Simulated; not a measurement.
# LiBr (001) on Rh(100): work function and capacitance

Aim: how a film of LiBr (001) changes the work function of Rh(100), and how thick it looks to a field.

Method: plane-wave DFT, PBE-D3(BJ), built-in PAW.

## (1) Set-up

The cell holds 8 atoms: 8 Rh. Its edges and angles: a = 3.889 Å, b = 3.889 Å, c = 23.595 Å, α = 90.0°, β = 90.0°, γ = 90.0°. Vacuum lies along c.

## (2) The bare metal

The metal alone, strained to the film's lattice, gives the work function from which the change is counted. The dipole correction removes the false field that a one-sided slab makes across the periodic vacuum, so each face gets a flat vacuum level of its own.

Input file input.yaml:

```yaml
crystal:
  lattice:
    - [3.8890873, 0.0, 0.0]
    - [0.0, 3.8890873, 0.0]
    - [0.0, 0.0, 23.5953026092]
  atoms:
    - { symbol: Rh, position: [0.0, 0.5, 0.3814318532] }
    - { symbol: Rh, position: [0.5, 0.0, 0.3814318532] }
    - { symbol: Rh, position: [0.0, 0.0, 0.4604772844] }
    - { symbol: Rh, position: [0.5, 0.5, 0.4604772844] }
    - { symbol: Rh, position: [0.0, 0.5, 0.5395227156] }
    - { symbol: Rh, position: [0.5, 0.0, 0.5395227156] }
    - { symbol: Rh, position: [0.0, 0.0, 0.6185681468] }
    - { symbol: Rh, position: [0.5, 0.5, 0.6185681468] }
kpoints:
  mp_grid: { grid: [10, 10, 1] }
hamiltonian:
  xc: pbe
  dispersion: d3bj
scf:
  occupations: { method: fermi_dirac, width: 0.1 }
  convergence: { dr2_threshold: 1.0e-09 }
efield:
  axis: 3
  dipole_correction: true
  ramp_position: 0.97
  ramp_width: 0.06
relax:
  f_tol: 0.01
  max_steps: 90
  constraints: [{ sites: [0, 1, 2, 3] }]
output:
  write_potential: true
  write_density: true
  volumetric_format: npy
```

Started as:

```console
$ dft run input.yaml --threads 4 --pin off --max-ram 12288MiB --backend cpu --events-out ev --progress --plain --runs-dir out
```

Numbers of over 12 decimals in the logs are rounded to 6 here.

What it wrote:

```text
Engine: dft, aarch64-unknown-linux-gnu
Pseudopotentials: kind: paw
Pseudopotential: Rh, paw, valence charge 17, recommended cutoff 420 eV (normal), Rh.paw
Functional definition: PBE
  parameter kappa = 0.804
  parameter beta = 0.066725
  exchange = pbe_x(kappa = kappa, mu = beta*pi^2/3)
  correlation = pbe_c(beta = beta)
Crystal: 8 atoms, lattice volume = 356.879 Å³
Basis set: ecut = 420 eV, 7055 PW (Γ), exchange–correlation on 54×54×320 points (8 copies of the dense FFT grid, shifted against one another)
Bands: 82, of which v1, the nominal top of the filled ones, is band 68 counted from 1 (67 counted from 0)
Symmetry: 16 space group operations
k-points: 21 of 100
Non-local potential: Rh, projectors of the file, l = 0: 3, l = 1: 2, l = 2: 2, l = 3: 1
PAW form: soft (Blöchl's): semilocal exchange-correlation on the pseudo side does not see the compensation charge
PAW one-centre angular grid: Rh, 590 points (default); XC on 64 Gauss nodes
Initial density: superposition of atomic densities (neutral atoms: chi_scale 0, normalization atom), corrected by the library's trained network
Initial wavefunctions: pseudopotential atomic-orbital guess
Functional: x = pbe(κ = 0.804, μ = 0.219515), c = pbe(β = 0.066725)
SCF iter   1: F=—  HF=-51222.130854 eV  |F-HF|=—  |Δ(HF+E_count)|=         —  Δρ=4.53e-3  dr2=2.07e-1  ethr=1.77e-3  p=0.000 e·Å  D=4.64e-14 V/Å  ΔV_dip=-0.00 eV  dr2_dipole=9.54e-7  V_vac-E_F(+/−)=4.76/4.76 eV  ⟨swp⟩=8.0  Hψ=7376  notcnv=0  defer=8
efield: sawtooth ramp at fractional position 0.9700 (set: `efield.ramp_position`, or a place that a band, a saddle search or an elastic batch's reference lends), width 0.0600; the density the first Hamiltonian is built on has a dipole p = 0.000 e·Å; the dipole correction subtracts the counter field D = 4.64e-14 V/Å, which shifts the + side's vacuum level by -0.00 eV against the − side's; the planar-averaged density in the ramp window peaks in size at 1.2e-5 e/Å³
preconditioner: auto → LDOS  [metal: Δε(μ)=0.013 eV  Ē_g=4.984 eV  σ=0.100 eV  W_gap=0.03  n_scr=80 (ndim 8)  ℏωp=16.7 eV  f_vac=0.616  D(μ)=15.93/eV (n_scr^D=140)  β→1.0]
SCF iter   2: F=—  HF=-51222.132558 eV  |F-HF|=—  |Δ(HF+E_count)|=   1.70e-3  Δρ=3.75e-3  dr2=4.80e-2  ethr=1.52e-4  p=-0.000 e·Å  D=-5.84e-5 V/Å  ΔV_dip=0.00 eV  dr2_dipole=4.50e-7  V_vac-E_F(+/−)=5.05/5.05 eV  ⟨swp⟩=2.5  Hψ=3085  notcnv=0  defer=24
SCF iter   3: F=—  HF=-51222.125772 eV  |F-HF|=—  |Δ(HF+E_count)|=   6.79e-3  Δρ=8.92e-4  dr2=9.85e-3  ethr=3.53e-5  p=-0.000 e·Å  D=-8.89e-7 V/Å  ΔV_dip=0.00 eV  dr2_dipole=1.61e-7  V_vac-E_F(+/−)=5.00/5.00 eV  ⟨swp⟩=2.0  Hψ=2619  notcnv=0  defer=24
SCF iter   4: F=—  HF=-51222.125212 eV  |F-HF|=—  |Δ(HF+E_count)|=   5.60e-4  Δρ=4.08e-4  dr2=7.24e-4  ethr=7.24e-6  p=-0.000 e·Å  D=-7.96e-6 V/Å  ΔV_dip=0.00 eV  dr2_dipole=6.36e-14  V_vac-E_F(+/−)=5.03/5.03 eV  ⟨swp⟩=2.1  Hψ=2510  notcnv=0  defer=24
SCF iter   5: F=—  HF=-51222.125196 eV  |F-HF|=—  |Δ(HF+E_count)|=   1.58e-5  Δρ=8.03e-5  dr2=8.08e-5  ethr=5.32e-7  p=-0.000 e·Å  D=-3.74e-6 V/Å  ΔV_dip=0.00 eV  dr2_dipole=3.91e-9  V_vac-E_F(+/−)=5.05/5.05 eV  ⟨swp⟩=2.1  Hψ=2357  notcnv=0  defer=24
SCF iter   6: F=—  HF=-51222.125213 eV  |F-HF|=—  |Δ(HF+E_count)|=   1.66e-5  Δρ=2.22e-5  dr2=2.50e-6  ethr=5.94e-8  p=-0.000 e·Å  D=-1.54e-6 V/Å  ΔV_dip=0.00 eV  dr2_dipole=1.88e-10  V_vac-E_F(+/−)=5.05/5.05 eV  ⟨swp⟩=2.3  Hψ=2389  notcnv=0  defer=24
SCF iter   7: F=—  HF=-51222.124283 eV  |F-HF|=—  |Δ(HF+E_count)|=   9.31e-4  Δρ=8.83e-6  dr2=4.73e-7  ethr=1.84e-9  p=-0.000 e·Å  D=-3.78e-7 V/Å  ΔV_dip=0.00 eV  dr2_dipole=1.35e-11  V_vac-E_F(+/−)=5.05/5.05 eV  ⟨swp⟩=2.4  Hψ=3031  notcnv=0  defer=24
SCF iter   8: F=—  HF=-51222.124283 eV  |F-HF|=—  |Δ(HF+E_count)|=   2.43e-7  Δρ=4.00e-6  dr2=4.76e-8  ethr=3.48e-10  p=-0.000 e·Å  D=-3.83e-7 V/Å  ΔV_dip=0.00 eV  dr2_dipole=8.44e-13  V_vac-E_F(+/−)=5.06/5.06 eV  ⟨swp⟩=2.1  Hψ=2472  notcnv=0  defer=24
SCF iter   9: F=—  HF=-51222.124283 eV  |F-HF|=—  |Δ(HF+E_count)|=   9.71e-8  Δρ=1.01e-6  dr2=4.82e-9  ethr=3.50e-11  p=0.000 e·Å  D=5.79e-8 V/Å  ΔV_dip=-0.00 eV  dr2_dipole=1.09e-12  V_vac-E_F(+/−)=5.06/5.06 eV  ⟨swp⟩=2.3  Hψ=2805  notcnv=0  defer=24
SCF iter  10: F=-51222.124283 eV  HF=-51222.124283 eV  |F-HF|=7.87e-9  |Δ(HF+E_count)|=   4.96e-8  Δρ=3.95e-7  dr2=5.16e-10  ethr=1.00e-12  p=-0.000 e·Å  D=-6.32e-8 V/Å  ΔV_dip=0.00 eV  dr2_dipole=1.55e-12  V_vac-E_F(+/−)=5.06/5.06 eV  ⟨swp⟩=9.0  Hψ=11436  notcnv=0
SCF 1 converged in 10 iterations: F = -51222.124283 eV  dr2 = 5.16e-10
  greatest PAW one-centre occupation: 1.000 electrons in one spin orbital (limit 2), on the Rh atom at site 3 (counted from 0), in its partial waves of l = 0
relax step   1: F+E_penalty+E_count = -51222.12428297 eV  Δ(F+E_penalty+E_count) = +0.000e0 eV  max|allowed force component| = 4.954e-1 eV/Å  Δτ_max = 0.0000 Å  (10 SCF iters, accepted)
Initial density: handed on by an earlier stage of this run
Initial wavefunctions: those handed on with the density
iter 1 solved again at ethr=1.69e-3 eV; its pass at ethr=3.10e-3 eV (dr2=2.29e0 eV) is discarded
SCF iter   1: F=—  HF=-51222.187166 eV  |F-HF|=—  |Δ(HF+E_count)|=         —  Δρ=1.02e-2  dr2=2.03e0  ethr=1.69e-3  p=-0.000 e·Å  D=-1.07e-6 V/Å  ΔV_dip=0.00 eV  dr2_dipole=5.55e-1  V_vac-E_F(+/−)=5.03/5.03 eV  ⟨swp⟩=1.1  Hψ=5791  notcnv=0  defer=26
efield: sawtooth ramp at fractional position 0.9700 (set: `efield.ramp_position`, or a place that a band, a saddle search or an elastic batch's reference lends), width 0.0600; the density the first Hamiltonian is built on has a dipole p = -0.000 e·Å; the dipole correction subtracts the counter field D = -1.07e-6 V/Å, which shifts the + side's vacuum level by +0.00 eV against the − side's; the planar-averaged density in the ramp window peaks in size at 1.4e-5 e/Å³
preconditioner: auto → LDOS  [metal: Δε(μ)=0.002 eV  Ē_g=5.119 eV  σ=0.100 eV  W_gap=0.00  n_scr=80 (ndim 8)  ℏωp=16.7 eV  f_vac=0.620  D(μ)=16.09/eV (n_scr^D=140)  β→1.0]
SCF iter   2: F=—  HF=-51222.160192 eV  |F-HF|=—  |Δ(HF+E_count)|=   2.70e-2  Δρ=4.13e-3  dr2=1.38e-1  ethr=1.49e-3  p=-0.003 e·Å  D=-1.42e-3 V/Å  ΔV_dip=0.03 eV  dr2_dipole=3.75e-2  V_vac-E_F(+/−)=5.10/5.07 eV  ⟨swp⟩=2.0  Hψ=1819  notcnv=0  defer=26
SCF iter   3: F=—  HF=-51222.151354 eV  |F-HF|=—  |Δ(HF+E_count)|=   8.84e-3  Δρ=2.26e-3  dr2=1.67e-2  ethr=1.01e-4  p=0.002 e·Å  D=1.23e-3 V/Å  ΔV_dip=-0.03 eV  dr2_dipole=8.69e-5  V_vac-E_F(+/−)=5.03/5.06 eV  ⟨swp⟩=2.1  Hψ=2830  notcnv=0  defer=26
[...]
SCF iter   8: F=—  HF=-51222.159832 eV  |F-HF|=—  |Δ(HF+E_count)|=   2.45e-6  Δρ=3.46e-6  dr2=9.57e-8  ethr=3.36e-10  p=-0.001 e·Å  D=-3.64e-4 V/Å  ΔV_dip=0.01 eV  dr2_dipole=1.70e-8  V_vac-E_F(+/−)=5.07/5.07 eV  ⟨swp⟩=2.1  Hψ=2558  notcnv=0  defer=27
SCF iter   9: F=—  HF=-51222.159833 eV  |F-HF|=—  |Δ(HF+E_count)|=   3.91e-7  Δρ=1.19e-6  dr2=1.69e-8  ethr=7.03e-11  p=-0.001 e·Å  D=-3.64e-4 V/Å  ΔV_dip=0.01 eV  dr2_dipole=1.49e-10  V_vac-E_F(+/−)=5.07/5.07 eV  ⟨swp⟩=1.9  Hψ=2157  notcnv=0  defer=27
SCF iter  10: F=—  HF=-51222.159833 eV  |F-HF|=—  |Δ(HF+E_count)|=   3.27e-8  Δρ=4.49e-7  dr2=1.13e-9  ethr=1.24e-11  p=-0.001 e·Å  D=-3.63e-4 V/Å  ΔV_dip=0.01 eV  dr2_dipole=1.05e-11  V_vac-E_F(+/−)=5.07/5.07 eV  ⟨swp⟩=2.2  Hψ=2532  notcnv=0  defer=27
SCF iter  11: F=-51222.159833 eV  HF=-51222.159833 eV  |F-HF|=3.19e-9  |Δ(HF+E_count)|=   1.14e-8  Δρ=1.73e-7  dr2=1.48e-10  ethr=1.00e-12  p=-0.001 e·Å  D=-3.63e-4 V/Å  ΔV_dip=0.01 eV  dr2_dipole=5.34e-12  V_vac-E_F(+/−)=5.07/5.07 eV  ⟨swp⟩=8.3  Hψ=10401  notcnv=0
SCF 3 converged in 11 iterations: F = -51222.159833 eV  dr2 = 1.48e-10
relax step   3: F+E_penalty+E_count = -51222.15983256 eV  Δ(F+E_penalty+E_count) = -1.195e-2 eV  max|allowed force component| = 1.113e-2 eV/Å  Δτ_max = 0.0469 Å  (11 SCF iters, accepted)
SCF iter   1: F=—  HF=-51222.160769 eV  |F-HF|=—  |Δ(HF+E_count)|=         —  Δρ=7.39e-5  dr2=7.91e-5  ethr=6.38e-7  p=-0.001 e·Å  D=-3.63e-4 V/Å  ΔV_dip=0.01 eV  dr2_dipole=2.16e-5  V_vac-E_F(+/−)=5.07/5.07 eV  ⟨swp⟩=2.0  Hψ=2349  notcnv=0  defer=27
efield: sawtooth ramp at fractional position 0.9700 (set: `efield.ramp_position`, or a place that a band, a saddle search or an elastic batch's reference lends), width 0.0600; the density the first Hamiltonian is built on has a dipole p = -0.001 e·Å; the dipole correction subtracts the counter field D = -3.63e-4 V/Å, which shifts the + side's vacuum level by +0.01 eV against the − side's; the planar-averaged density in the ramp window peaks in size at 1.1e-5 e/Å³
preconditioner: auto → LDOS  [metal: Δε(μ)=0.011 eV  Ē_g=5.090 eV  σ=0.100 eV  W_gap=0.03  n_scr=80 (ndim 8)  ℏωp=16.7 eV  f_vac=0.618  D(μ)=16.03/eV (n_scr^D=140)  β→1.0]
SCF iter   2: F=—  HF=-51222.160782 eV  |F-HF|=—  |Δ(HF+E_count)|=   1.30e-5  Δρ=2.56e-5  dr2=3.11e-6  ethr=5.82e-8  p=-0.001 e·Å  D=-3.54e-4 V/Å  ΔV_dip=0.01 eV  dr2_dipole=6.59e-7  V_vac-E_F(+/−)=5.07/5.06 eV  ⟨swp⟩=1.2  Hψ=2000  notcnv=0  defer=27
SCF iter   3: F=—  HF=-51222.159845 eV  |F-HF|=—  |Δ(HF+E_count)|=   9.38e-4  Δρ=1.87e-5  dr2=9.63e-7  ethr=2.29e-9  p=-0.001 e·Å  D=-3.64e-4 V/Å  ΔV_dip=0.01 eV  dr2_dipole=8.12e-9  V_vac-E_F(+/−)=5.07/5.07 eV  ⟨swp⟩=3.1  Hψ=3660  notcnv=0  defer=27
SCF iter   4: F=—  HF=-51222.159845 eV  |F-HF|=—  |Δ(HF+E_count)|=   1.38e-7  Δρ=2.46e-6  dr2=5.08e-8  ethr=7.08e-10  p=-0.001 e·Å  D=-3.55e-4 V/Å  ΔV_dip=0.01 eV  dr2_dipole=3.53e-10  V_vac-E_F(+/−)=5.07/5.06 eV  ⟨swp⟩=2.0  Hψ=2467  notcnv=0  defer=27
SCF iter   5: F=—  HF=-51222.159845 eV  |F-HF|=—  |Δ(HF+E_count)|=   1.14e-7  Δρ=1.36e-6  dr2=9.79e-9  ethr=3.73e-11  p=-0.001 e·Å  D=-3.54e-4 V/Å  ΔV_dip=0.01 eV  dr2_dipole=2.51e-10  V_vac-E_F(+/−)=5.07/5.06 eV  ⟨swp⟩=3.0  Hψ=2854  notcnv=0  defer=27
SCF iter   6: F=—  HF=-51222.159845 eV  |F-HF|=—  |Δ(HF+E_count)|=   5.07e-8  Δρ=5.43e-7  dr2=2.12e-9  ethr=7.20e-12  p=-0.001 e·Å  D=-3.52e-4 V/Å  ΔV_dip=0.01 eV  dr2_dipole=1.47e-11  V_vac-E_F(+/−)=5.07/5.06 eV  ⟨swp⟩=1.7  Hψ=2031  notcnv=0  defer=27
SCF iter   7: F=-51222.159845 eV  HF=-51222.159845 eV  |F-HF|=7.62e-9  |Δ(HF+E_count)|=   9.30e-9  Δρ=1.43e-7  dr2=9.16e-11  ethr=1.00e-12  p=-0.001 e·Å  D=-3.52e-4 V/Å  ΔV_dip=0.01 eV  dr2_dipole=9.32e-13  V_vac-E_F(+/−)=5.07/5.06 eV  ⟨swp⟩=8.0  Hψ=10184  notcnv=0
SCF 4 converged in 7 iterations: F = -51222.159845 eV  dr2 = 9.16e-11
relax step   4: F+E_penalty+E_count = -51222.15984479 eV  Δ(F+E_penalty+E_count) = -1.223e-5 eV  max|allowed force component| = 4.411e-4 eV/Å  Δτ_max = 0.0007 Å  (7 SCF iters, accepted)
NSCF: frozen V_eff on 21 k-points
the band table was solved once a step of the walk had ended and its energy, with any forces and stress, was formed, with the checks that follow a solve (8662 applications of the Hamiltonian). They found nothing against the state; the energy, forces and stress were not computed again (output.eigenvalues in the input reference)
WARN: The output density's exchange-correlation potential varies sharply where the density is thin. Do not read a vacuum level from v_tot or v_xc, or from such a field of the output density. On a cell that repeats whose density bears no net charge and no dipole along the vacuum's axis use v_es (v_loc + v_h of the components); under efield.dipole_correction with no amplitude use v_es + v_field, which holds any externa [...]
SCF converged after 7 iterations
Free energy (F): -51222.159845 eV
Harris-Foulkes:  -51222.159845 eV  (|F-HF|=7.62e-9)
Internal energy: -51221.641395 eV  (E = F + TS)
E sigma→0 (E₀):  -51221.900620 eV
Entropy (-TS):   -0.518449 eV (-64.806 meV/atom)
Fermi energy:    3.391817 eV
Dipole field:    D = -0.000352 V/Å  (p = -0.000695 e·Å, saw-weighted, corrected)
Work function:   Φ+ = 5.0732 eV   Φ− = 5.0649 eV
Levels:          The Fermi level and band energies are counted from a zero that moves with the ramp; work functions are not
--- Per-component energies (eV) ---
  E_band       = -3204.460390
  E_kinetic    = 4574.256942
  E_local      = -221598.487112  (includes V_loc(G=0)·N_el)
  E_nonlocal   = 2846.695922
  E_hartree    = 107681.137434
  E_xc         = -1765.414879
  E_vxc        = -2214.921547  (∫ρ·V_xc dr)
  E_paw        = -28698.751236  (= ΣΔE_a)
  E_vpaw       = -2174.285269  (= ΣTr[D̂ρ^β])
  E_aug_tail   = 0.006969  (compensation charges beyond the density's cutoff)
  E_efield     = 0.000000  (sawtooth field / dipole correction)
  E_vefield    = -0.000652  (∫n·V_field dr)
  E_ewald      = 85742.423352
  E_disp       = -3.508787  (pairwise vdW)
  E_smearing   = -0.518449  (= −TS)
  E_closure    = 0.000000  (closes the sum)
  Σ components = -51222.159845   (vs F -51222.159845, Δ=0.00e0)
--- Forces (eV/Å), atoms counted from 1 ---
  atom   1  Rh     0.00000000     0.00000000     0.50310283
  atom   2  Rh     0.00000000    -0.00000000     0.50310283
  atom   3  Rh    -0.00000000    -0.00000000    -0.50280913
  atom   4  Rh    -0.00000000    -0.00000000    -0.50280913
  atom   5  Rh    -0.00000000    -0.00000000    -0.00044114
  atom   6  Rh    -0.00000000    -0.00000000    -0.00044114
  atom   7  Rh     0.00000000    -0.00000000     0.00014992
  atom   8  Rh     0.00000000    -0.00000000     0.00014992
  max |Σ_I F_I| component: 4.98e-6 eV/Å
--- Band table (eV; the first three rows and the last of 21) ---
  k-point 0: bands = [... 64 lower, 3.5405, 3.6914, 3.6942, 3.7530, 3.9821, 4.0724, 4.1271, 4.1271, ... 10 higher]
  k-point 1: bands = [... 64 lower, 3.4560, 3.5416, 3.5985, 3.6666, 3.8484, 3.8945, 3.9232, 3.9998, ... 10 higher]
  k-point 2: bands = [... 64 lower, 3.1900, 3.2327, 3.2435, 3.3425, 3.5820, 3.6164, 3.6668, 4.0108, ... 10 higher]
  k-point 20: bands = [... 64 lower, 3.1372, 3.1372, 3.1886, 3.1886, 3.9235, 3.9235, 3.9377, 3.9377, ... 10 higher]
--- Relaxed structure (4 steps of the walk, 4 accepted, 0 SCFs on fresh bases) ---
  F+E_penalty+E_count = -51222.15984479 eV   max|allowed force component| = 4.411e-4 eV/Å
  atoms:
    - { symbol: Rh, position: [0.0, 0.5, 0.381432] }
    - { symbol: Rh, position: [0.5, 0.0, 0.381432] }
    - { symbol: Rh, position: [0.0, 0.0, 0.460477] }
    - { symbol: Rh, position: [0.5, 0.5, 0.460477] }
    - { symbol: Rh, position: [3.8953567001946373e-19, 0.5, 0.539853] }
    - { symbol: Rh, position: [0.5, 0, 0.539853] }
    - { symbol: Rh, position: [-3.1093623762181737e-18, 0, 0.615930] }
    - { symbol: Rh, position: [0.5, 0.5, 0.615930] }
```

Elapsed: 62 s, on 4 threads of Arm Neoverse V1, shared host; peak memory 1.1 GiB.

Step by step:

```csv
step,energy less that of the first step (eV),largest force component (eV/Å)
1,0.0000,0.4954
2,-0.0236,0.2924
3,-0.0356,0.0111
4,-0.0356,0.0004
```

The run keeps the 16 symmetry operations that it works with, so distortions that break them were not tested.

The atoms that moved most (Å):

```csv
atom,dx,dy,dz,length
Rh7,0.000,0.000,-0.062,0.062
Rh8,0.000,0.000,-0.062,0.062
Rh5,0.000,0.000,0.008,0.008
Rh6,0.000,0.000,0.008,0.008
```

Numbers from this step:

| Quantity | Value |
| --- | --- |
| energy at zero smearing | -51221.9006 eV |
| work function, upper face | 5.073 eV |
| dipole along the normal | -6.95e-4 e·Å |

Running mean over 1.865 and then 2.75 Å of the planar mean; the ramp of the sawtooth is left out. The electron's electrostatic potential energy less the Fermi level by z:

z (Å), electron's electrostatic potential energy less the Fermi level (eV) and a bar from the least value:
```
      3.0        5.1 ##############################
      3.5        5.1 ##############################
      4.0        5.1 ##############################
      4.5        5.1 ##############################
      5.0        5.0 ##############################
      5.5        5.0 ##############################
      6.0        4.8 ##############################
      6.5        4.1 ############################
      7.0        2.3 #########################
      7.5       -0.4 #####################
      8.0       -3.5 ################
      8.5       -6.6 ###########
      9.0       -9.4 ######
      9.5      -11.4 ###
     10.0      -12.3 #
     10.5      -12.5 #
     11.0      -12.6 #
     11.5      -12.6 
     12.0      -12.8 
     12.5      -12.9 
     13.0      -12.9 
     13.5      -12.8 
     14.0      -12.0 ##
     14.5      -10.0 #####
     15.0       -7.0 ##########
     15.5       -3.8 ###############
     16.0       -0.6 ####################
     16.5        2.2 #########################
     17.0        4.0 ############################
     17.5        4.8 ##############################
     18.0        5.0 ##############################
     18.5        5.1 ##############################
     19.0        5.1 ##############################
     19.5        5.1 ##############################
     20.0        5.1 ##############################
     20.5        5.1 ##############################
```

The relaxation took 4 steps and lowered the energy by 0.036 eV; the largest force on the free atoms ends at 4.4e-4 eV/Å.

The work function of the upper face is 5.07 eV.

[end of part 1 of 5]

[Logs are printed without paths, hosts, clocks, repeated set-up lines and the standing remarks that a program may print on its own settings, such as how far it seeks lower states.]

[Hosts, paths, dates, database ids (printed as entryN), source tags and the programs' standing remarks are cut or masked in the printed files.]

[Maps of the electrostatic potential energy from the program leave out the sawtooth potential of an applied field or a dipole correction, so their vacuum need not be flat; planar profiles and work functions include it.]
